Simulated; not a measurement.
# What other settings do to the phonons of HgO (model cell, started as CsCl type)

Wanted: the effect of changed and faulty phonon settings on HgO (model cell, started as CsCl type).

Main program and level: unnamed code; DFT PBEsol, scalar-relativistic, plane waves, PAW; PAW set soft_1.

The structure was built from a prototype and need not be the compound's stable phase.

**1. Starting point**

Symmetry: Pm-3m, No. 221, cubic system. Conventional cell: a = 2.963 Å, b = 2.963 Å, c = 2.963 Å, α = 90.00°, β = 90.00°, γ = 90.00°. Hg has 8 O at 2.57 Å nearest. O has 8 Hg at 2.57 Å nearest. Farther neighbours and most contacts between anions are not listed.

**2. Linear response at the zone centre**

The cell comes from relaxations at this level that are not shown. The zone centre comes first: it holds the modes that light can see, as far as symmetry allows. No field response is asked, since the mesh shows no gap.

input.yaml reads:

```yaml
crystal:
  lattice:
    - [2.9630281283, 0.0, 0.0]
    - [0.0, 2.9630281283, 0.0]
    - [0.0, 0.0, 2.9630281283]
  atoms:
    - { symbol: Hg, position: [0.0, 0.0, 0.0] }
    - { symbol: O, position: [0.5, 0.5, 0.5] }
kpoints:
  mp_grid: { grid: [16, 16, 16] }
hamiltonian:
  xc: pbesol
  pseudopotentials: { kind: paw, paw: { folder: soft_1 }, xc_functional: pbe }
scf:
  occupations: { method: methfessel_paxton, width: 0.2 }
output:
  eigenvalues: true
phonons:
  method: dfpt
```

The run is started by

```sh
$ dft run input.yaml --threads 4 --pin off --max-ram 10240MiB --backend cpu --events-out ev --progress --plain --runs-dir out
```

Numbers of over 12 decimals in the logs are rounded to 6 here.

Log:

```text
Engine: dft, aarch64-unknown-linux-gnu
Pseudopotentials: kind: paw
Pseudopotential: Hg, paw, valence charge 20, recommended cutoff 420 eV (normal), soft_1/Hg.paw
Pseudopotential: O, paw, valence charge 6, recommended cutoff 420 eV (normal), soft_1/O.paw
Functional definition: PBEsol
  exchange = pbesol_x
  correlation = pbesol_c
Crystal: 2 atoms, lattice volume = 26.014 Å³
Basis set: ecut = 420 eV, 485 PW (Γ), exchange–correlation on 40×40×40 points (8 copies of the dense FFT grid, shifted against one another)
Bands: 17, of which v1, the nominal top of the filled ones, is band 13 counted from 1 (12 counted from 0)
Symmetry: 48 space group operations
k-points: 405 of 4096 (irreducible under 8 space group operations, time reversal used)
Non-local potential: Hg, projectors of the file, l = 0: 3, l = 1: 2, l = 2: 2, l = 3: 1
Non-local potential: O, projectors of the file, l = 0: 2, l = 1: 2, l = 2: 1
PAW form: soft (Blöchl's): semilocal exchange-correlation on the pseudo side does not see the compensation charge
PAW frozen core: Hg, regenerated for the run's functional, and the local potential with it (the file was generated under x = pbe(κ = 0.804, μ = 0.219515), c = pbe(β = 0.066725))
PAW frozen core: O, regenerated for the run's functional, and the local potential with it (the file was generated under x = pbe(κ = 0.804, μ = 0.219515), c = pbe(β = 0.066725))
PAW one-centre angular grid: Hg, 590 points (default); XC on 64 Gauss nodes
PAW one-centre angular grid: O, 110 points (default); XC on 64 Gauss nodes
Initial density: superposition of atomic densities (chi_scale 0.1, normalization cell, long waves kept (reshape's long-wave potential 0.00 eV rms))
Initial wavefunctions: pseudopotential atomic-orbital guess
Functional: x = pbesol(κ = 0.804, μ = 0.123457), c = pbesol(β = 0.046)
SCF iter   1: F=—  HF=-14228.360251 eV  |F-HF|=—  |Δ(HF+E_count)|=         —  Δρ=8.06e-2  dr2=1.13e0  ethr=3.10e-3  ⟨swp⟩=4.2  Hψ=28623  notcnv=0
preconditioner: auto → none  [metal: Δε(μ)=0.020 eV  Ē_g=14.734 eV  σ=0.200 eV  W_gap=0.08  n_scr=6 (ndim 8)  ℏωp=30.9 eV  f_vac=0.000  D(μ)=0.63/eV (n_scr^D=0)  sad-step TF]
SCF iter   2: F=—  HF=-14228.152711 eV  |F-HF|=—  |Δ(HF+E_count)|=   2.08e-1  S|Δr|=    0.00e0  Δρ=4.15e-2  dr2=2.93e-1  ethr=3.10e-3  ⟨swp⟩=2.0  Hψ=11685  notcnv=0
SCF iter   3: F=—  HF=-14228.110002 eV  |F-HF|=—  |Δ(HF+E_count)|=   4.27e-2  S|Δr|=    0.00e0  Δρ=3.97e-3  dr2=1.96e-3  ethr=1.13e-3  ⟨swp⟩=2.1  Hψ=9532  notcnv=0
SCF iter   4: F=—  HF=-14228.110568 eV  |F-HF|=—  |Δ(HF+E_count)|=   5.66e-4  S|Δr|=    0.00e0  Δρ=1.14e-3  dr2=2.13e-4  ethr=7.55e-6  ⟨swp⟩=2.0  Hψ=12843  notcnv=0
SCF iter   5: F=—  HF=-14228.110603 eV  |F-HF|=—  |Δ(HF+E_count)|=   3.48e-5  S|Δr|=    0.00e0  Δρ=1.86e-4  dr2=2.71e-6  ethr=8.18e-7  ⟨swp⟩=2.4  Hψ=11581  notcnv=0
SCF iter   6: F=—  HF=-14228.110594 eV  |F-HF|=—  |Δ(HF+E_count)|=   9.18e-6  S|Δr|=    0.00e0  Δρ=3.13e-5  dr2=9.09e-8  ethr=1.04e-8  ⟨swp⟩=2.2  Hψ=9495  notcnv=0
SCF iter   7: F=—  HF=-14228.110594 eV  |F-HF|=—  |Δ(HF+E_count)|=   7.70e-8  S|Δr|=    0.00e0  Δρ=2.60e-6  dr2=8.40e-10  ethr=3.50e-10  ⟨swp⟩=2.3  Hψ=8981  notcnv=0
SCF iter   8: F=-14228.110594 eV  HF=-14228.110594 eV  |F-HF|=3.64e-12  |Δ(HF+E_count)|=  4.58e-10  S|Δr|=    0.00e0  Δρ=1.04e-7  dr2=9.86e-13  ethr=1.00e-12  ⟨swp⟩=4.0  Hψ=33181  notcnv=0
SCF 1 converged in 8 iterations: F = -14228.110594 eV  dr2 = 9.86e-13
  greatest PAW one-centre occupation: 1.000 electrons in one spin orbital (limit 2), on the Hg atom at site 0 (counted from 0), in its partial waves of l = 0
DFPT response loops at Γ: preconditioner auto → Kerker (q_TF=auto, 2.728 Å⁻¹) (partly filled bands, converged f_vac=0.000); β = 1.00, the filter's whole step (`scf.mixing.beta` (0.50) is not read by the response loops under this deck's `scf.mixing.preconditioner`; to damp them name `kerker` or `kerker_dos`, under which they read `scf.mixing.beta`, and type it under 1.00, their step now; both keys bind the ground state too); Broyden in place of MSR1
SCF converged after 8 iterations
Stability not checked: this state was not tested for a lower state beside it, because cold or Methfessel-Paxton smearing, or corrected tetrahedra, fill the levels in a way that the test cannot read (fill_not_monotonic; see scf.lower_state_search)
Free energy (F): -14228.110594 eV
Harris-Foulkes:  -14228.110594 eV  (|F-HF|=3.64e-12)
Internal energy: -14228.116051 eV  (E = F + TS)
E sigma→0 (E₀):  -14228.111958 eV
Entropy (-TS):   0.005457 eV (2.728 meV/atom)
Fermi energy:    14.743892 eV
--- Per-component energies (eV) ---
  E_band       = -320.799512
  E_kinetic    = 739.700649
  E_local      = -2411.550390  (includes V_loc(G=0)·N_el)
  E_nonlocal   = 140.666693
  E_hartree    = 1022.800624
  E_xc         = -278.133074
  E_vxc        = -337.805950  (∫ρ·V_xc dr)
  E_paw        = -9968.378584  (= ΣΔE_a)
  E_vpaw       = -497.412861  (= ΣTr[D̂ρ^β])
  E_aug_tail   = 0.001106  (compensation charges beyond the density's cutoff)
  E_ewald      = -3473.587073
  E_core_change = 0.363998  (= ΣΔE_core)
  E_smearing   = 0.005457  (= −TS)
  E_closure    = 0.000000  (closes the sum)
  Σ components = -14228.110594   (vs F -14228.110594, Δ=0.00e0)
--- Band table (eV; the first three rows and the last of 405) ---
  k-point 0: bands = [... 9 lower, 9.9794, 11.3267, 13.3741, 13.3741, 13.3741, 29.9681, 29.9681, 30.0017]
  k-point 1: bands = [... 9 lower, 9.9824, 11.1195, 13.4434, 13.4434, 13.6086, 28.7719, 29.8908, 29.9769]
  k-point 2: bands = [... 9 lower, 9.9910, 10.7179, 13.6302, 13.6302, 14.1254, 27.4091, 29.6730, 29.8935]
  k-point 404: bands = [... 9 lower, 10.6571, 14.5482, 14.5482, 14.5482, 20.0592, 20.0592, 20.0592, 20.8203]
--- Phonons (Γ-DFPT): 2 representative perturbations + reference, on 405 of 4096 k-points (Σ response iterations 7) ---
  k mesh reduced under 8 symmetry operations, with k and −k counted as one. Each operation leaves every solved perturbation unchanged. A smaller set is not used because it would not reduce the number of displacements times k-points to solve
  ASR residual: 5.945e-5 → 0.000e0 eV/Å²; symmetrization residual: 1.089e-6 eV/Å²
  ASR residual per site (eV/Å²): 5.95e-5 4.57e-5
  Γ frequencies (cm⁻¹): 0.00 0.00 0.00 86.03 86.03 86.03
  non-analytic LO–TO correction: not included (Born effective charges unavailable; polar crystals: no LO–TO splitting at Γ)
```

It took 11 s on 4 threads of Arm Neoverse V1, shared host; peak memory 0.72 GiB.

Reading the cycles: dr2 is the Hartree energy of the density residual (eV), the measure of convergence; HF is the Harris–Foulkes estimate of the energy, which meets the free energy F at convergence.

This step gave:

```yaml
volume_per_atom: 13.01 Å³
gap_on_the_k_mesh: 0 eV
sum_rule_residual_before_enforcement: 5.95e-5 eV/Å²
point_group: m-3m
highest_optical_mode_at_the_zone_centre_no_lo_to_term: 86.03 cm⁻¹
lowest_optical_zone_centre_mode: 86.03 cm⁻¹
```

Patterns of degenerate modes are one choice out of their space. The modes at Γ (shares of kinetic energy by element, %):

```
mode  frequency (cm⁻¹)  symmetry  Hg %  O %
   1               0.0  acoustic    93    7
   2               0.0  acoustic    93    7
   3               0.0  acoustic    93    7
   4              86.0       T1u     7   93
   5              86.0       T1u     7   93
   6              86.0       T1u     7   93
```

Displacements in mode 6 (86.0 cm⁻¹), the largest set to 1:
```
Hg1  0.00  0.00 -0.08
O2   0.00  0.00  1.00
```

Before it was imposed, the acoustic sum rule was missed by 5.9e-5 eV/Å². Small misses are needed for a sound result but don't prove that mesh and cutoff are converged. The lowest optical mode is real, 86.0 cm⁻¹.

**3. Phonons on a q mesh**

Stability and thermal properties need the whole zone. Linear response on a 4×4×4 q mesh gives force constants as far as a supercell of that size would.

input.yaml, as its differences from that of step 2:

```diff
@@ -19 +19,8 @@
   method: dfpt
+  qmesh: [4, 4, 4]
+  temperatures: { t_max: 1000, t_step: 50 }
+  qpath:
+    path:
+      - [[0.0, 0.0, 0.0], [0.0, 0.5, 0.0], [0.5, 0.5, 0.0], [0.0, 0.0, 0.0], [0.5, 0.5, 0.5], [0.0, 0.5, 0.0]]
+      - [[0.5, 0.5, 0.5], [0.5, 0.5, 0.0]]
+    npoints: 10
```

Log:

```text
[...]
Crystal: 2 atoms, lattice volume = 26.014 Å³
Basis set: ecut = 420 eV, 485 PW (Γ), exchange–correlation on 40×40×40 points (8 copies of the dense FFT grid, shifted against one another)
Bands: 17, of which v1, the nominal top of the filled ones, is band 13 counted from 1 (12 counted from 0)
Symmetry: 48 space group operations
k-points: 165 of 4096
[...]
SCF iter   1: F=—  HF=-14228.360248 eV  |F-HF|=—  |Δ(HF+E_count)|=         —  Δρ=8.06e-2  dr2=1.13e0  ethr=3.10e-3  ⟨swp⟩=4.2  Hψ=11693  notcnv=0
[...]
SCF iter   8: F=-14228.110594 eV  HF=-14228.110594 eV  |F-HF|=3.64e-12  |Δ(HF+E_count)|=  3.78e-10  S|Δr|=    0.00e0  Δρ=1.03e-7  dr2=9.39e-13  ethr=1.00e-12  ⟨swp⟩=4.0  Hψ=13491  notcnv=0
SCF 1 converged in 8 iterations: F = -14228.110594 eV  dr2 = 9.39e-13
[...]
iter 1 solved again at ethr=1.51e-8 eV; its pass at ethr=3.10e-3 eV (dr2=3.94e-6 eV) is discarded
SCF iter   1: F=—  HF=-14228.110592 eV  |F-HF|=—  |Δ(HF+E_count)|=         —  Δρ=1.51e-7  dr2=1.79e-12  ethr=1.51e-8  ⟨swp⟩=3.0  Hψ=19564  notcnv=0
eigensolver tolerance schedule: the retry pair's looser diagonalisation over-reported the residual by 2202961.81 of it (diagonalisation noise at an unbounded share of the residual, at the tolerance the schedule requests for it); recorded, not acted on — ethr = c·dr2/N_el stays at c = 1.0e-1
[...]
SCF iter   2: F=—  HF=-14228.110594 eV  |F-HF|=—  |Δ(HF+E_count)|=   1.87e-6  S|Δr|=    0.00e0  Δρ=7.54e-8  dr2=5.56e-13  ethr=1.00e-12  ⟨swp⟩=5.8  Hψ=11167  notcnv=0
SCF iter   3: F=-14228.110594 eV  HF=-14228.110594 eV  |F-HF|=3.64e-12  |Δ(HF+E_count)|=  3.64e-12  S|Δr|=    0.00e0  Δρ=3.36e-8  dr2=8.26e-14  ethr=1.00e-12  ⟨swp⟩=1.0  Hψ=6271  notcnv=0
SCF 2 converged in 3 iterations: F = -14228.110594 eV  dr2 = 8.26e-14
phonons: the bands overlap, so this run is a metal and interpolates without the dipole-dipole term. If the crystal is really an insulator or semiconductor, its LO-TO splitting is missing
NSCF: frozen V_eff on 165 k-points
[...]
DFPT response loops at q = (0, 0, 0) (fractional): preconditioner auto → Kerker (q_TF=auto, 2.728 Å⁻¹) (partly filled bands, converged f_vac=0.000); β = 1.00, the filter's whole step (`scf.mixing.beta` (0.50) is not read by the response loops under this deck's `scf.mixing.preconditioner`; to damp them name `kerker` or `kerker_dos`, under which they read `scf.mixing.beta`, and type it under 1.00, their step now; both keys bind the ground state too); Broyden in place of MSR1
[...]
SCF converged after 8 iterations
[...]
Free energy (F): -14228.110594 eV
[...]
Internal energy: -14228.116051 eV  (E = F + TS)
E sigma→0 (E₀):  -14228.111958 eV
Entropy (-TS):   0.005457 eV (2.728 meV/atom)
Fermi energy:    14.743892 eV
[...]
--- Band table (eV; the first three rows and the last of 165) ---
  k-point 0: bands = [... 9 lower, 9.9794, 11.3267, 13.3741, 13.3741, 13.3741, 29.9681, 29.9681, 30.0017]
  k-point 1: bands = [... 9 lower, 9.9824, 11.1195, 13.4434, 13.4434, 13.6086, 28.7719, 29.8908, 29.9769]
  k-point 2: bands = [... 9 lower, 9.9910, 10.7179, 13.6302, 13.6302, 14.1254, 27.4091, 29.6730, 29.8935]
  k-point 164: bands = [... 9 lower, 10.6571, 14.5482, 14.5482, 14.5482, 20.0592, 20.0592, 20.0592, 20.8203]
--- Phonons (Γ-DFPT): 2 representative perturbations + reference (Σ response iterations 7) ---
  ASR residual: 6.258e-5 → 0.000e0 eV/Å²; symmetrization residual: 5.218e-7 eV/Å²
  ASR residual per site (eV/Å²): 6.26e-5 4.16e-5
  Γ frequencies (cm⁻¹): 0.00 0.00 0.00 86.03 86.03 86.03
--- Phonons (arbitrary-q DFPT): 10 irreducible q on the 4×4×4 mesh ---
  q = [0.0000, 0.0000, 0.0000] (star 1, of the zone-centre solve; hermiticity 2.59e-6, symmetrization 3.54e-11): -0.00 -0.00 0.00 86.03 86.03 86.03
  q = [0.0000, 0.0000, 0.2500] (star 6, 4 solved perturbations in 4032 linear systems a pass and spin channel, the states on 1296 of 4096 k-point pairs; hermiticity 8.09e-8, symmetrization 1.86e-13): -145.69 -145.69 9.66 9.66 99.77 302.64
[...]
q = [0.0000, 0.2500, -0.5000] (star 12, 6 solved perturbations on 1296 of 4096 k-point pairs; hermiticity 9.99e-8, symmetrization 8.73e-10): -240.87 -42.90 70.56 117.59 187.87 341.36
[...]
sum rule: each row above includes the acoustic sum rule's correction from the zone centre's row sums; it moved no ω² by more than (0.84 cm⁻¹)²
  mesh force constants: q→R imaginary residual 2.10e-18; ASR residual 6.258e-5 → 0.000e0 eV/Å²; symmetrization residual 2.887e-15 eV/Å²
  interpolated dispersion: 62 rows × 6 modes
  density of states and harmonic sums: on the 24×24×24 q-mesh, interpolated from the force constants of a 4×4×4 supercell (no non-analytic term)
  largest difference from the sums on the solved wave vectors: F 4.04e-2 eV, S 4.69e-5 and C_V 1.62e-5 eV/K
  zero-point energy: 0.041556 eV/cell   skipped modes (ω ≤ 0): 673, of them read as no rigid motion or as one in doubt: 670 (1.470e0 modes/cell left out, lowest -241.53 cm⁻¹)   left out of the sums: 2.45e-1 of the cell's modes: C_V's classical limit lies that fraction below 3 k_B per atom; for a crystal, a wire or a layer, F and S can be off by more, and a phonons.interpolated_qmesh denser along its periods is the remedy for the sampling
```

The job ended after 5.8 min (4 threads; peak memory 2.4 GiB; 22 min of CPU time).

This step gave:

```yaml
sum_rule_residual_before_enforcement: 6.26e-5 eV/Å²
lowest_frequency_on_the_path: -241.5 cm⁻¹
highest_frequency_on_the_path_or_at_a_solved_wavevector: 370.7 cm⁻¹
lowest_mode_on_the_q_mesh_acoustic_modes_at_gamma_apart: -240.9 cm⁻¹
```

Frequencies (cm⁻¹) solved at each irreducible wavevector; negative means imaginary. Frequencies by wavevector, by row:

```csv
q in reciprocal lattice units,star,mode 1,mode 2,mode 3,mode 4,mode 5,mode 6
0 0 0,1,0,0,0,86,86,86
0 0 0.25,6,-145.7,-145.7,9.7,9.7,99.8,302.6
0 0 -0.5,3,-233,-233,-20.6,-20.6,140.2,370.7
0 0.25 0.25,12,-196.1,-29.6,70.6,94.6,230.2,279.7
0 0.25 -0.5,12,-240.9,-42.9,70.6,117.6,187.9,341.4
0 -0.5 -0.5,3,-240.1,-56,97,97,303.7,303.7
0.25 0.25 0.25,8,66.3,66.3,86.5,155.2,155.2,263.4
0.25 0.25 -0.5,12,-90.7,63,67.4,105.7,171.4,311
0.25 -0.5 -0.5,6,-120.2,59.1,97.2,97.2,259.9,259.9
-0.5 -0.5 -0.5,1,98,98,98,192.4,192.4,192.4
```

Symmetry leaves 10 wavevectors to solve. The lowest mode among them, the acoustic zeros apart, lies at q = (0, 0.25, -0.5) and is imaginary, 240.9i cm⁻¹, so the energy falls along it.

**4. Test: finite displacements in the unit cell alone**

The change under test: finite displacements in the unit cell alone. Against the base run the input also has a cap on SCF iterations.

This step: DFT PBEsol, scalar-relativistic, plane waves, PAW.

input.yaml, the sections that differ from step 3:

```yaml
scf:
  occupations: { method: methfessel_paxton, width: 0.2 }
  max_iter: 60
phonons:
  method: fd
# crystal, kpoints, hamiltonian, output: as in step 3
```

Log:

```text
Error: invalid value for `phonons.supercell`: required by the finite-displacement method on a deck with neither qmesh nor qpoints — the diagonal repeat sets the real-space truncation of the force constants; set supercell: [n1, n2, n3], or qmesh: [n1, n2, n3] to solve the wavevectors of that mesh each in its own smallest supercell, or method: dfpt for the supercell-free response
```

Elapsed: 0.02 s, on 4 threads; peak memory 0.031 GiB.

The program refused the input before any cycle.

The program's message: “Error: invalid value for `phonons.supercell`: required by the finite-displacement method on a deck with neither qmesh nor qpoints — the diagonal repeat sets the real-space truncation of the force cons …”

The fault put into the input: finite displacements without a supercell.

**5. Test: SCF threshold 1e-07 eV**

The change under test: SCF threshold 1e-07 eV. Left out, the threshold of a response run is 1e-10 eV or tighter, since second derivatives need a tighter ground state than energies do; the typed value is looser. Against the base run the input also has a 2×2×2 q mesh.

This step: DFT PBEsol, scalar-relativistic, plane waves, PAW; PAW set soft_1.

input.yaml, the sections that differ from step 4:

```yaml
scf:
  occupations: { method: methfessel_paxton, width: 0.2 }
  convergence: { dr2_threshold: 1.0e-07 }
phonons:
  method: dfpt
  qmesh: [2, 2, 2]
  temperatures: { t_max: 1000, t_step: 50 }
  qpath:
    path:
      - [[0.0, 0.0, 0.0], [0.0, 0.5, 0.0], [0.5, 0.5, 0.0], [0.0, 0.0, 0.0], [0.5, 0.5, 0.5], [0.0, 0.5, 0.0]]
      - [[0.5, 0.5, 0.5], [0.5, 0.5, 0.0]]
    npoints: 10
# crystal, kpoints, hamiltonian, output: as in step 4
```

Log:

```text
[...]
Crystal: 2 atoms, lattice volume = 26.014 Å³
Basis set: ecut = 420 eV, 485 PW (Γ), exchange–correlation on 40×40×40 points (8 copies of the dense FFT grid, shifted against one another)
Bands: 17, of which v1, the nominal top of the filled ones, is band 13 counted from 1 (12 counted from 0)
Symmetry: 48 space group operations
k-points: 165 of 4096
[...]
SCF iter   1: F=—  HF=-14228.360248 eV  |F-HF|=—  |Δ(HF+E_count)|=         —  Δρ=8.06e-2  dr2=1.13e0  ethr=3.10e-3  ⟨swp⟩=4.2  Hψ=11693  notcnv=0
[...]
SCF iter   7: F=-14228.110594 eV  HF=-14228.110594 eV  |F-HF|=5.28e-11  |Δ(HF+E_count)|=   7.70e-8  S|Δr|=    0.00e0  Δρ=2.67e-6  dr2=8.43e-10  ethr=3.48e-10  ⟨swp⟩=5.2  Hψ=14780  notcnv=0
SCF 1 converged in 7 iterations: F = -14228.110594 eV  dr2 = 8.43e-10
[...]
SCF iter   2: F=-14228.110594 eV  HF=-14228.110594 eV  |F-HF|=1.13e-10  |Δ(HF+E_count)|=  9.13e-10  S|Δr|=    0.00e0  Δρ=1.26e-6  dr2=1.40e-10  ethr=3.24e-12  ⟨swp⟩=4.8  Hψ=8926  notcnv=0
SCF 2 converged in 2 iterations: F = -14228.110594 eV  dr2 = 1.40e-10
[...]
SCF converged after 7 iterations
[...]
Free energy (F): -14228.110594 eV
[...]
Internal energy: -14228.116051 eV  (E = F + TS)
E sigma→0 (E₀):  -14228.111958 eV
Entropy (-TS):   0.005457 eV (2.728 meV/atom)
Fermi energy:    14.743909 eV
[...]
--- Band table (eV; the first three rows and the last of 165) ---
  k-point 0: bands = [... 9 lower, 9.9794, 11.3267, 13.3741, 13.3741, 13.3741, 29.9681, 29.9681, 30.0017]
  k-point 1: bands = [... 9 lower, 9.9824, 11.1195, 13.4435, 13.4435, 13.6086, 28.7719, 29.8908, 29.9769]
  k-point 2: bands = [... 9 lower, 9.9910, 10.7179, 13.6302, 13.6302, 14.1254, 27.4091, 29.6730, 29.8935]
  k-point 164: bands = [... 9 lower, 10.6571, 14.5482, 14.5482, 14.5482, 20.0592, 20.0592, 20.0592, 20.8203]
[...]
ASR residual: 2.129e-3 → 0.000e0 eV/Å²; symmetrization residual: 2.564e-8 eV/Å²
  ASR residual per site (eV/Å²): 1.35e-3 2.13e-3
  Γ frequencies (cm⁻¹): 0.00 0.00 0.00 86.03 86.03 86.03
--- Phonons (arbitrary-q DFPT): 4 irreducible q on the 2×2×2 mesh ---
[...]
interpolated dispersion: 62 rows × 6 modes
[...]
```

It took 63 s on 4 threads; peak memory 1 GiB.

Numbers from this step:

| Item | Value |
| --- | --- |
| sum-rule residual before enforcement | 0.002129 eV/Å² |
| lowest frequency on the path | -240.0 cm⁻¹ |
| lowest mode on the q mesh (acoustic modes at Γ apart) | -240.1 cm⁻¹ |

Frequencies (cm⁻¹) solved at each irreducible wavevector; negative means imaginary. Frequencies by wavevector, by row:

```
q in reciprocal lattice units  star  mode 1  mode 2  mode 3  mode 4  mode 5  mode 6
                        0 0 0     1       0       0       0      86      86      86
                     0 0 -0.5     3    -233    -233   -20.6   -20.6   140.2   370.7
                  0 -0.5 -0.5     3  -240.1     -56      97      97   303.7   303.7
               -0.5 -0.5 -0.5     1      98      98      98   192.4   192.4   192.4
```

[end of part 1 of 2]

[Logs are printed without paths, hosts, clocks, repeated set-up lines and the standing remarks that a program may print on its own settings, such as how far it seeks lower states.]

[Hosts, paths, dates, database ids (printed as entryN), source tags and the programs' standing remarks are cut or masked in the printed files.]
